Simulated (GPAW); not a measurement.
Entries from a set of simulations; values are calculated unless marked as measured.

## How the form of the self-energy moves the gap of GeS (puckered monolayer (GeS type))

The cell holds 4 atoms: 2 Ge and 2 S. Cell: a = 3.931 Å, b = 3.720 Å, c = 13.200 Å, α = 90.0°, β = 90.0°, γ = 90.0°. Vacuum lies along c.

```xyz
4
Lattice="3.9311 0.0000 0.0000 0.0000 3.7195 0.0000 0.0000 0.0000 13.2000" Properties=species:S:1:pos:R:3
Ge    0.3450    0.0000    7.8002
S     2.0135    1.8598    7.7490
Ge    2.3105    1.8598    5.3998
S     0.0480    0.0000    5.4510
```

```yaml
method: DFT, LDA, plane waves, PAW (and 3 further levels or steps)
program: GPAW 26.7.0
settings_of_one_run: cutoff 450 eV, GPAW PAW setups 1.2.1 data release, 8×8×1 k-mesh, nbands 323
cost: 4 runs, 11 min in all on 16 MPI ranks of AMD EPYC 7R43, shared host (the runs of this entry)
notes: The structure was relaxed with LDA. Limits: no spin-orbit coupling. Bands and cutoff are finite, so the gap is not at the basis limit. The miss can reach some tenths of an eV and take either sign; the mesh is an error of its own.
one_shot_hse06: 1.847 eV
g0w0_extrapolated_in_the_cutoff: 2.032 eV
one_shot_pbe0: 2.382 eV
known_limits: not at the basis limit; no spin-orbit coupling
```

G0W0, extrapolated in the cutoff: +0.185 eV against one-shot HSE06, at other bands or cutoff, so not like for like. One-shot PBE0: +0.535 eV against one-shot HSE06.

[Paths, hosts, dates, memory and timing lines, banners, echoed tables and standing remarks are left out of the program output.]

[Logs are printed without paths, hosts, clocks, repeated set-up lines and the standing remarks that a program may print on its own settings, such as how far it seeks lower states.]

[Runs of the session that timed out or met a known fault of the program may be left out.]

[Hosts, paths, dates, database ids (printed as entryN), source tags and the programs' standing remarks are cut or masked in the printed files.]
